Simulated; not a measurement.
**Simulated STM of Ir(100)-p(2x2)-Fe surface alloy**

Wanted: filled- and empty-state images of Ir(100)-p(2x2)-Fe surface alloy.

Main program and level: unnamed code; plane-wave DFT, PBE, built-in PAW, in the first sound run; inputs show where later runs differ.

This is a report of a sequence of runs, with most program output left out.

## (1) Set-up

The cell holds 16 atoms: 15 Ir and 1 Fe. Cell: a = 5.431 Å, b = 5.431 Å, c = 23.060 Å, α = 90.0°, β = 90.0°, γ = 90.0°. Vacuum lies along c.

## (2) Relaxation

The structure is relaxed first, because levels and dipoles at a surface follow the positions of the outer atoms.

The input, input.yaml:

```yaml
crystal:
  lattice:
    - [5.4305800795, 0.0, 0.0]
    - [0.0, 5.4305800795, 0.0]
    - [0.0, 0.0, 23.06]
  atoms:
    - { symbol: Ir, position: [0.25, 0.25, 0.3686036427] }
    - { symbol: Ir, position: [0.25, 0.75, 0.3686036427] }
    - { symbol: Ir, position: [0.75, 0.25, 0.3686036427] }
    - { symbol: Ir, position: [0.75, 0.75, 0.3686036427] }
    - { symbol: Ir, position: [0.0, 0.0, 0.4518647008] }
    - { symbol: Ir, position: [0.0, 0.5, 0.4518647008] }
    - { symbol: Ir, position: [0.5, 0.0, 0.4518647008] }
    - { symbol: Ir, position: [0.5, 0.5, 0.4518647008] }
    - { symbol: Ir, position: [0.25, 0.25, 0.5351257589] }
    - { symbol: Ir, position: [0.25, 0.75, 0.5351257589] }
    - { symbol: Ir, position: [0.75, 0.25, 0.5351257589] }
    - { symbol: Ir, position: [0.75, 0.75, 0.5351257589] }
    - { symbol: Ir, position: [0.0, 0.0, 0.618386817] }
    - { symbol: Ir, position: [0.0, 0.5, 0.618386817] }
    - { symbol: Ir, position: [0.5, 0.0, 0.618386817] }
    - { symbol: Fe, position: [0.5, 0.5, 0.6313963573], spin: 3.0 }
magnetization:
  spin_polarized: true
kpoints:
  mp_grid: { grid: [5, 5, 1] }
hamiltonian:
  xc: pbe
scf:
  occupations: { method: fermi_dirac, width: 0.1 }
  convergence: { dr2_threshold: 1.0e-08 }
efield:
  axis: 3
  dipole_correction: true
  ramp_position: 0.97
  ramp_width: 0.06
relax:
  f_tol: 0.015
  max_steps: 90
  constraints: [{ sites: [0, 1, 2, 3, 4, 5, 6, 7] }]
output:
  write_potential: true
  write_density: true
  volumetric_format: npy
```

The run is started by

```bash
dft run input.yaml --threads 4 --pin off --max-ram 12288MiB --backend cpu --events-out ev --progress --plain --runs-dir out
```

Elapsed: 2.7 min, on 4 threads of AMD EPYC 9R14 (Zen 4), shared host; peak memory 2.7 GiB; 10 min of CPU time.

The steps of the relaxation:

```
step  energy less that of the first step (eV)  largest force component (eV/Å)
   1                                   0.0000                          1.0940
   2                                  -0.2869                          0.5740
   3                                  -0.3251                          0.3704
   4                                  -0.3366                          0.0263
   5                                  -0.3367                          0.0121
```

The run keeps the 8 symmetry operations that it works with, so distortions that break them were not tested.

The atoms that moved most (Å):

```
atom      dx      dy      dz  length
Fe16   0.000   0.000  -0.314   0.314
Ir10   0.006  -0.006   0.050   0.051
 Ir9   0.006   0.006   0.050   0.051
Ir11  -0.006   0.006   0.050   0.051
Ir12  -0.006  -0.006   0.050   0.051
Ir14   0.000   0.000  -0.035   0.035
Ir15   0.000   0.000  -0.035   0.035
Ir13   0.000   0.000  -0.028   0.028
```

The relaxed structure:

```cif
data_structure
_symmetry_space_group_name_H-M 'P 1'
_symmetry_Int_Tables_number 1
_cell_length_a 5.4306
_cell_length_b 5.4306
_cell_length_c 23.0600
_cell_angle_alpha 90.000
_cell_angle_beta 90.000
_cell_angle_gamma 90.000
_cell_volume 680.07
loop_
_atom_site_label
_atom_site_type_symbol
_atom_site_fract_x
_atom_site_fract_y
_atom_site_fract_z
_atom_site_occupancy
Ir1 Ir 0.25000 0.25000 0.36860 1
Ir2 Ir 0.25000 0.75000 0.36860 1
Ir3 Ir 0.75000 0.25000 0.36860 1
Ir4 Ir 0.75000 0.75000 0.36860 1
Ir5 Ir 0.00000 0.00000 0.45186 1
Ir6 Ir 0.00000 0.50000 0.45186 1
Ir7 Ir 0.50000 0.00000 0.45186 1
Ir8 Ir 0.50000 0.50000 0.45186 1
Ir9 Ir 0.25109 0.25109 0.53730 1
Ir10 Ir 0.25109 0.74891 0.53730 1
Ir11 Ir 0.74891 0.25109 0.53730 1
Ir12 Ir 0.74891 0.74891 0.53730 1
Ir13 Ir 0.00000 0.00000 0.61716 1
Ir14 Ir 0.00000 0.50000 0.61689 1
Ir15 Ir 0.50000 0.00000 0.61689 1
Fe16 Fe 0.50000 0.50000 0.61777 1
```

This step gave:

| Item | Value |
| --- | --- |
| energy at zero smearing | -183499.6692 eV |
| total moment | 3.513 μB |
| work function, upper face | 5.299 eV |
| work function, lower face | 5.560 eV |
| dipole along the normal | 0.04242 e·Å |
| step between the vacuum levels | -0.2603 eV |

Site moment by atom:

```
atom  site moment (μB)
 Ir1              0.06
 Ir2              0.06
 Ir3              0.06
 Ir4              0.06
 Ir5             -0.07
 Ir6              0.01
 Ir7              0.01
 Ir8              0.01
 Ir9              0.03
Ir10              0.03
Ir11              0.03
Ir12              0.03
Ir13              0.02
Ir14              0.09
Ir15              0.09
Fe16              2.97
```

The relaxation took 5 steps and lowered the energy by 0.34 eV; the largest force on the free atoms ends at 0.012 eV/Å.

The work function of the upper face is 5.30 eV.

## (3) Images and spectra

This step: plane-wave DFT, PBE, built-in PAW; Tersoff-Hamann images.

In the Tersoff-Hamann model the current follows the density of the states between the Fermi level and the bias, at the tip's place. That density is a faint tail, so the mesh is dense, empty bands are added and converged tightly, and narrow windows give the spectrum.

The input, input.yaml:

```yaml
crystal:
  lattice:
    - [5.4305800795, 0.0, 0.0]
    - [0.0, 5.4305800795, 0.0]
    - [0.0, 0.0, 23.06]
  atoms:
    - { symbol: Ir, position: [0.25, 0.25, 0.3686036427] }
    - { symbol: Ir, position: [0.25, 0.75, 0.3686036427] }
    - { symbol: Ir, position: [0.75, 0.25, 0.3686036427] }
    - { symbol: Ir, position: [0.75, 0.75, 0.3686036427] }
    - { symbol: Ir, position: [0.0, 0.0, 0.4518647008] }
    - { symbol: Ir, position: [0.0, 0.5, 0.4518647008] }
    - { symbol: Ir, position: [0.5, 0.0, 0.4518647008] }
    - { symbol: Ir, position: [0.5, 0.5, 0.4518647008] }
    - { symbol: Ir, position: [0.2510864707, 0.2510864707, 0.5372968434] }
    - { symbol: Ir, position: [0.2510864707, 0.7489135293, 0.5372968434] }
    - { symbol: Ir, position: [0.7489135293, 0.2510864707, 0.5372968434] }
    - { symbol: Ir, position: [0.7489135293, 0.7489135293, 0.5372968434] }
    - { symbol: Ir, position: [0.0, 0.0, 0.6171607188] }
    - { symbol: Ir, position: [0.0, 0.5, 0.6168881856] }
    - { symbol: Ir, position: [0.5, 0.0, 0.6168881856] }
    - { symbol: Fe, position: [0.5, 0.5, 0.6177659684], spin: 3.0 }
magnetization:
  spin_polarized: true
kpoints:
  mp_grid: { grid: [12, 12, 1] }
hamiltonian:
  xc: pbe
scf:
  occupations: { method: fermi_dirac, width: 0.05 }
  convergence: { dr2_threshold: 1.0e-09 }
  n_extra_bands: 31
efield:
  axis: 3
  dipole_correction: true
  ramp_position: 0.97
  ramp_width: 0.06
output:
  band_densities:
    - { e_range: [-0.1, 0] }
    - { e_range: [-0.5, 0] }
    - { e_range: [-1.0, 0] }
    - { e_range: [0, 0.1] }
    - { e_range: [0, 0.5] }
    - { e_range: [0, 1.0] }
    - { e_range: [-2.0, -1.8] }
    - { e_range: [-1.8, -1.6] }
    - { e_range: [-1.6, -1.4] }
    - { e_range: [-1.4, -1.2] }
    - { e_range: [-1.2, -1.0] }
    - { e_range: [-1.0, -0.8] }
    - { e_range: [-0.8, -0.6] }
    - { e_range: [-0.6, -0.4] }
    - { e_range: [-0.4, -0.2] }
    - { e_range: [-0.2, 0.0] }
    - { e_range: [0.0, 0.2] }
    - { e_range: [0.2, 0.4] }
    - { e_range: [0.4, 0.6] }
    - { e_range: [0.6, 0.8] }
    - { e_range: [0.8, 1.0] }
    - { e_range: [1.0, 1.2] }
    - { e_range: [1.2, 1.4] }
    - { e_range: [1.4, 1.6] }
    - { e_range: [1.6, 1.8] }
    - { e_range: [1.8, 2.0] }
  band_residual_tolerance: 0.0001
  dos: { projected: true, e_range: [-5, 4] }
  write_potential: true
  write_density: true
  volumetric_format: npy
```

The job ended after 6.2 min (4 threads; peak memory 6.9 GiB; 24 min of CPU time).

This step gave:

| Property | Result |
| --- | --- |
| energy at zero smearing | -183499.5888 eV |
| total moment | 3.530 μB |
| work function, upper face | 5.321 eV |
| work function, lower face | 5.575 eV |
| dipole along the normal | 0.04140 e·Å |
| decay constant at -0.1 V | 1.258 Å⁻¹ |
| decay constant at -0.5 V | 1.253 Å⁻¹ |
| decay constant at -1 V | 1.277 Å⁻¹ |
| decay constant at +0.1 V | 1.215 Å⁻¹ |
| decay constant at +0.5 V | 1.220 Å⁻¹ |
| decay constant at +1 V | 1.170 Å⁻¹ |
| step between the vacuum levels | -0.2540 eV |

Tip height over the top atom over a1 and a2. Constant current at the density 1.210e-05 e/Å^3, sample bias +0.1 V.

Ten even steps from '0' (3.42 Å) to '9' (3.59 Å):
```
66654457899987544566
66544456788876544456
55433335677765333345
54432224566654222344
54432122344432212344
65532212233322122355
77654221111111224567
88765321100011235678
99876431000001346789
99876431000001346789
99876431000001346789
88765321100011235678
77654221111111224567
65532212233322122355
54432122344432212344
54432224566654222344
55433335677765333345
66544456788876544456
66654457899987544566
76655567899987655566
```
Columns: a1 from 0 to 0.95; rows upwards: a2 from 0 to 0.95.

Tip height over the top atom over a1 and a2. Constant current at the density 1.216e-05 e/Å^3, sample bias +0.1 V, tip polarisation 0.4 along the up spin.

Ten even steps from '0' (3.44 Å) to '9' (3.57 Å):
```
88765456899986545678
77654345788875434567
66532234567654322356
55421112455542111245
54321001233321001234
55431000122210001345
76542100011100012456
88754210000000124578
99865321000001235689
99875321000001235789
99865321000001235689
88754210000000124578
76542100011100012456
55431000122210001345
54321001233321001234
55421112455542111245
66532234567654322356
77654345788875434567
88765456899986545678
98765557899987555678
```
Columns: a1 from 0 to 0.95; rows upwards: a2 from 0 to 0.95.

Tip height over the top atom over a1 and a2. Constant current at the density 5.601e-05 e/Å^3, sample bias +0.5 V.

Ten even steps from '0' (3.42 Å) to '9' (3.63 Å):
```
33211246899986421123
22111135788875311112
21100124677764210011
21100013456543100011
22110002344432000112
44321001222221001234
66543211111111123456
88764321000001234678
99875421000001245789
99876421000001246789
99875421000001245789
88764321000001234678
66543211111111123456
44321001222221001234
22110002344432000112
21100013456543100011
21100124677764210011
22111135788875311112
33211246899986421123
33222246899986422223
```
Columns: a1 from 0 to 0.95; rows upwards: a2 from 0 to 0.95.

Tip height over the top atom over a1 and a2. Constant current at the density 1.412e-05 e/Å^3, sample bias -0.1 V, tip polarisation 0.4 along the up spin.

Values in Å, 12 rows by 16 columns, each cell a mean:
```
3.62 3.61 3.58 3.56 3.54 3.54 3.55 3.56 3.56 3.56 3.54 3.53 3.54 3.56 3.59 3.61
3.59 3.57 3.55 3.52 3.50 3.49 3.50 3.51 3.52 3.51 3.50 3.49 3.50 3.52 3.55 3.58
3.56 3.54 3.52 3.48 3.45 3.44 3.44 3.45 3.45 3.45 3.44 3.44 3.46 3.49 3.52 3.55
3.55 3.54 3.51 3.47 3.42 3.39 3.38 3.38 3.38 3.38 3.39 3.40 3.43 3.47 3.51 3.54
3.56 3.55 3.52 3.48 3.42 3.38 3.36 3.35 3.35 3.35 3.36 3.39 3.44 3.48 3.53 3.56
3.58 3.56 3.53 3.49 3.43 3.38 3.35 3.34 3.33 3.34 3.36 3.39 3.45 3.50 3.54 3.57
3.57 3.56 3.53 3.48 3.43 3.38 3.36 3.34 3.34 3.34 3.36 3.39 3.44 3.49 3.53 3.56
3.55 3.54 3.51 3.47 3.42 3.39 3.37 3.37 3.37 3.37 3.37 3.39 3.43 3.48 3.52 3.54
3.55 3.54 3.51 3.47 3.43 3.42 3.41 3.42 3.42 3.42 3.41 3.42 3.44 3.48 3.51 3.54
3.57 3.56 3.54 3.50 3.48 3.47 3.48 3.49 3.50 3.49 3.48 3.47 3.48 3.51 3.54 3.56
3.61 3.60 3.57 3.54 3.52 3.52 3.53 3.54 3.55 3.54 3.53 3.52 3.53 3.55 3.58 3.60
3.63 3.62 3.59 3.57 3.55 3.55 3.56 3.57 3.58 3.57 3.56 3.55 3.55 3.57 3.60 3.62
```
Columns: a1 from 0 to 0.95; rows upwards: a2 from 0 to 0.95.

Density over a1 and a2. Constant height 3.5 Å over the top atom, sample bias -0.5 V, tip polarisation 0.4 along the up spin.

Values in units of 1e-4 e/Å³, 12 rows by 16 columns, each cell a mean:
```
1.3 1.2 1.2 1.1 1.0 1.0 1.0 1.0 1.0 1.0 1.0 1.0 1.0 1.1 1.2 1.2
1.2 1.1 1.1 1.0 0.9 0.9 0.9 0.9 0.9 0.9 0.9 0.9 0.9 1.0 1.1 1.1
1.1 1.0 1.0 0.9 0.8 0.8 0.7 0.7 0.7 0.7 0.7 0.8 0.8 0.9 1.0 1.0
1.0 1.0 0.9 0.8 0.7 0.7 0.6 0.6 0.6 0.6 0.6 0.7 0.7 0.8 0.9 1.0
1.0 1.0 0.9 0.8 0.7 0.6 0.6 0.6 0.6 0.6 0.6 0.6 0.7 0.8 0.9 1.0
1.0 1.0 0.9 0.8 0.7 0.6 0.6 0.5 0.5 0.5 0.6 0.6 0.7 0.8 0.9 1.0
1.0 1.0 0.9 0.8 0.7 0.6 0.6 0.6 0.5 0.6 0.6 0.6 0.7 0.8 0.9 1.0
1.0 1.0 0.9 0.8 0.7 0.6 0.6 0.6 0.6 0.6 0.6 0.7 0.7 0.8 0.9 1.0
1.0 1.0 0.9 0.8 0.8 0.7 0.7 0.7 0.7 0.7 0.7 0.7 0.8 0.9 0.9 1.0
1.1 1.1 1.0 0.9 0.9 0.8 0.8 0.8 0.8 0.8 0.8 0.8 0.9 1.0 1.0 1.1
1.2 1.2 1.1 1.0 1.0 0.9 0.9 0.9 0.9 0.9 0.9 0.9 1.0 1.1 1.1 1.2
1.3 1.3 1.2 1.1 1.0 1.0 1.0 1.0 1.0 1.0 1.0 1.0 1.0 1.1 1.2 1.3
```
Columns: a1 from 0 to 0.95; rows upwards: a2 from 0 to 0.95.

Table of local density of states 4 A over the top atom by energy, zero at the Fermi level; values in e/(Å³ eV):

```
energy (eV)  mean over the cell  over Fe (atom 16)  over Ir (atom 13)
      -1.90              7.2e-6             1.0e-5             6.2e-6
      -1.70              7.2e-6             9.5e-6             5.8e-6
      -1.50              8.1e-6             1.1e-5             8.6e-6
      -1.30              1.1e-5             1.2e-5             1.2e-5
      -1.10              2.9e-5             2.2e-5             2.8e-5
      -0.90              2.9e-5             2.6e-5             1.9e-5
      -0.70              3.2e-5             1.9e-5             4.8e-5
      -0.50              5.5e-5             2.8e-5             8.9e-5
      -0.30              5.4e-5             3.7e-5             7.8e-5
      -0.10              4.1e-5             2.7e-5             4.7e-5
      -0.05              4.0e-5             2.8e-5             4.6e-5
       0.05              3.6e-5             3.1e-5             3.8e-5
       0.10              3.7e-5             3.1e-5             3.4e-5
       0.30              2.7e-5             2.4e-5             2.5e-5
       0.50              4.4e-5             4.3e-5             4.3e-5
       0.70              6.7e-5             7.6e-5             6.6e-5
       0.90              4.5e-5             6.4e-5             3.0e-5
       1.10              3.6e-5             3.9e-5             4.0e-5
       1.30              5.6e-5             6.6e-5             5.3e-5
       1.50              4.5e-5             5.0e-5             4.4e-5
       1.70              8.2e-5             8.7e-5             8.0e-5
       1.90              6.6e-5             6.7e-5             6.1e-5
```

The spin polarisation of the vacuum states at 4 A by energy, zero at the Fermi level:

```
energy (eV)  mean over the cell  over Fe (atom 16)  over Ir (atom 13)
      -1.90               0.492              0.737              0.333
      -1.70               0.169              0.571             0.0150
      -1.50               0.191              0.430             0.0655
      -1.30             -0.0145              0.448             -0.285
      -1.10              -0.247             -0.127             -0.240
      -0.90               0.133              0.141              0.169
      -0.70              0.0293              0.224            -0.0497
      -0.50              -0.225             0.0245             -0.294
      -0.30              0.0886             0.0548              0.161
      -0.10             -0.0266            -0.0890              0.198
      -0.05              0.0516             0.0327              0.422
       0.05              0.0256              0.125              0.157
       0.10             -0.0121             0.0800              0.198
       0.30              0.0490             0.0632              0.204
       0.50              -0.115             -0.202             0.0539
       0.70             0.00527             -0.166            -7.9e-5
       0.90              -0.112             -0.371           -0.00353
       1.10             -0.0855             -0.410            0.00209
       1.30             -0.0618             -0.144            -0.0544
       1.50               0.201              0.263              0.119
       1.70              0.0167             0.0836             0.0183
       1.90             -0.0920             -0.191             -0.186
```

States from 0 to 0.1 eV. Planar mean of the window's density against height over the top atom:

```
height over the top atom (Å)  planar mean of the window's density (e/Å³)
                        1.50                                     0.00146
                        1.75                                      8.1e-4
                        2.00                                      4.5e-4
                        2.25                                      2.4e-4
                        2.50                                      1.3e-4
                        2.75                                      7.3e-5
                        3.00                                      4.0e-5
                        3.25                                      2.2e-5
                        3.50                                      1.2e-5
                        3.75                                      6.6e-6
                        4.00                                      3.6e-6
                        4.25                                      2.0e-6
                        4.50                                      1.1e-6
                        4.75                                      5.8e-7
                        5.00                                      3.1e-7
                        5.25                                      1.7e-7
                        5.50                                      9.2e-8
                        5.75                                      5.0e-8
                        6.00                                      2.7e-8
                        6.25                                      1.5e-8
                        6.50                                      8.0e-9
                        6.75                                      4.3e-9
                        7.00                                      2.4e-9
```

Projected DOS per atom over height of the atomic layer and energy from the Fermi level. Layers: Ir4 Ir4 Ir4 FeIr3 from below.

Ten even steps from '_' (0.13 states/eV) to '@' (1.98 states/eV), each cell a mean:
```
________
________
________
________
________
..____..
::----++
**##**##
++++++**
##++==##
%%++==##
%%====##
##====%%
##====**
@@++==@@
%%----%%
++----%%
%%@@@@@@
++**++++
==++++--
==++++==
========
```
Columns: height of the atomic layer (Å) from 8.5 to 14.2; rows upwards: energy from the Fermi level (eV) from -4.97 to 3.92.

Site moment by atom:

```
atom  site moment (μB)
 Ir1              0.06
 Ir2              0.06
 Ir3              0.06
 Ir4              0.06
 Ir5             -0.08
 Ir6              0.00
 Ir7              0.00
 Ir8              0.01
 Ir9              0.03
Ir10              0.03
Ir11              0.03
Ir12              0.03
Ir13              0.03
Ir14              0.09
Ir15              0.09
Fe16              2.98
```

Spin density in the ca plane at fractional y = 0.500, with atoms of Ir and Fe within 0.2 Å of it.

Ten even steps from '0' (0.0 e/Å³) to '9' (6.1 e/Å³), each cell a mean:
```
00000000000000000000000000000000000000000000
00000000000000000000000000000000000000000000
00000000000000000000000000000000000000000000
00000000000000000000000000000000000000000000
00000000000000000000000000000000000000000000
00000000000000000000012100000000000000000000
00000000000000000000049510000000000000000000
00000000000000000000026300000000000000000000
00000000000000000000000000000000000000000000
00000000000000000000000000000000000000000000
00000000000000000000000000000000000000000000
00000000000000000000000000000000000000000000
00000000000000000000000000000000000000000000
00000000000000000000000000000000000000000000
```
Columns run along c (16.0 Å, from fractional 0.27 to 0.96 of the cell), rows up along a (5.4 Å). Atoms in or near the plane, at fractional coordinates: Ir at (0.45, 0.00), Ir at (0.45, 0.50), Ir at (0.62, 0.00), Fe at (0.62, 0.50).

Band density in the ca plane at fractional y = 0.500, with atoms of Ir and Fe within 0.2 Å of it.

Ten steps, logarithmic in the rise over the least value, from '0' (0.00 Å⁻³) to '9' (0.22 Å⁻³), each cell a mean:
```
00000000135555410002566664210000000000000000
00011111113443210101345543210000000000000000
00011111101221001110012332100000000000000000
00111111001110001110012221100000000000000000
00011111012332100110124321100000000000000000
00001100124554310001257632100000000000000000
00000000135555410001479852100000000000000000
00000000135555310001369742100000000000000000
00011111123443210000146531100000000000000000
00111111001221001110123321100000000000000000
00111111001110001110012222100000000000000000
00011111112332101100133443210000000000000000
00000111124554310002465554210000000000000000
00000000146556420003676665310000000000000000
```
Columns run along c (16.0 Å, from fractional 0.27 to 0.96 of the cell), rows up along a (5.4 Å). Atoms in or near the plane, at fractional coordinates: Ir at (0.45, 0.00), Ir at (0.45, 0.50), Ir at (0.62, 0.00), Fe at (0.62, 0.50).

[end of part 1 of 2]

[Logs are printed without paths, hosts, clocks, repeated set-up lines and the standing remarks that a program may print on its own settings, such as how far it seeks lower states.]

[Hosts, paths, dates, database ids (printed as entryN), source tags and the programs' standing remarks are cut or masked in the printed files.]
